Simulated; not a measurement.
Computed results, one entry a study.

## CsSnBr3 (model cell, started as cubic perovskite with Sn in the octahedra): the cell at rest

It takes space group Pm-3m (No. 221, cubic). Conventional cell: a = 5.765 Å, b = 5.765 Å, c = 5.765 Å, α = 90.00°, β = 90.00°, γ = 90.00°. Cs has 12 Br at 4.08 Å nearest. Nearest to Sn lie 6 Br at 2.88 Å. Br has 2 Sn at 2.88 Å and 4 Cs at 4.08 Å nearest. Farther neighbours and most contacts between anions are not listed.

```xyz
5
Lattice="5.7648 0.0000 0.0000 0.0000 5.7648 0.0000 0.0000 0.0000 5.7648" Properties=species:S:1:pos:R:3 pbc="T T T"
Cs    0.0000    0.0000    0.0000
Sn    2.8824    2.8824    2.8824
Br    2.8824    2.8824    0.0000
Br    2.8824    0.0000    2.8824
Br    0.0000    2.8824    2.8824
```

- method: DFT PBEsol, scalar-relativistic, plane waves, PAW; PAW set soft_1
- program: unnamed code
- settings of one run: cutoff 420 eV, 6×6×6 k-mesh, Gaussian occupations, smearing width 0.02 eV, PAW set soft 1
- cost: 3 runs, 15 s in all on 4 threads of Arm Neoverse V1, shared host (the runs of this entry)
- notes: Spin-orbit coupling is left out, which can matter for the heavy elements here. The PAW files were made for PBE and serve the other functionals too. The starting cell was built on a prototype and not taken from a measurement, so the phase need not exist.
- space group after relaxation (within 0.01 Å): Pm-3m
- lattice constant a: 5.765 Å
- lattice constant b: 5.765 Å
- lattice constant c: 5.765 Å
- volume per atom: 38.3 Å³
- gap on the k-mesh: 0.218 eV

The forces vanish by symmetry and the pressure is 0.005 GPa, within the tolerances set. The cell now holds 38.32 Å³/atom. The relaxation keeps the symmetry of its start, so it says nothing on stability against lower symmetry.

[Logs are printed without paths, hosts, clocks, repeated set-up lines and the standing remarks that a program may print on its own settings, such as how far it seeks lower states.]

[Hosts, paths, dates, database ids (printed as entryN), source tags and the programs' standing remarks are cut or masked in the printed files.]
